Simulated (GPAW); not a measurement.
Entries from a set of simulations; values are calculated unless marked as measured.

Zr2CCl2 MXene monolayer in an electric field. The cell holds 5 atoms: 2 Cl, 2 Zr and 1 C. Its edges and angles: a = 3.435 Å, b = 3.435 Å, c = 21.968 Å, α = 90.0°, β = 90.0°, γ = 120.0°. Vacuum lies along c. The calculation used GPAW, PAW setups; slab in vacuum (and 2 further levels or steps) in GPAW 26.7.0, with mode pw, cutoff 500 eV, PBE, k mesh (12, 12), fermi-dirac smearing, smearing width 0.05 eV, nbands 160, dipole on, probe 5.8 Å, vac 8 Å in one of its runs. The work function, upper and lower face is 4.319 and 4.331 eV. The dipole along the normal is 7.0e-4 e Å and the induced dipole per field is 0.405 e Å per V/Å. The out-of-plane polarisability per area, α/(ε0 A) is 7.16 Å. It took 10 runs, 51 min in all on 1 thread of Arm Neoverse V1, shared host (the runs of this entry). The field induces 0.405 e Å per V/Å, a polarisable thickness α/(ε0 A) of 7.16 Å beside 5.97 Å between the outermost nuclei. A perfect conductor would give the distance between its two image planes; a dielectric of thickness t gives t(1 - 1/ε). The induced dipole is linear in the field over this range. The layer's cell and atoms come from the relaxation; spin-orbit coupling and temperature are left out.

```xyz
5
Lattice="3.4353 0.0000 0.0000 -1.7177 2.9751 0.0000 0.0000 0.0000 21.9681" Properties=species:S:1:pos:R:3
Cl    0.0000    1.9834    8.0000
Zr    1.7177    0.9917    9.7892
C     0.0000    0.0000   10.9841
Zr    0.0000    1.9834   12.1790
Cl    1.7177    0.9917   13.9681
```

[Logs are printed without paths, hosts, clocks, repeated set-up lines and the standing remarks that a program may print on its own settings, such as how far it seeks lower states.]

[Hosts, paths, dates, database ids (printed as entryN), source tags and the programs' standing remarks are cut or masked in the printed files.]
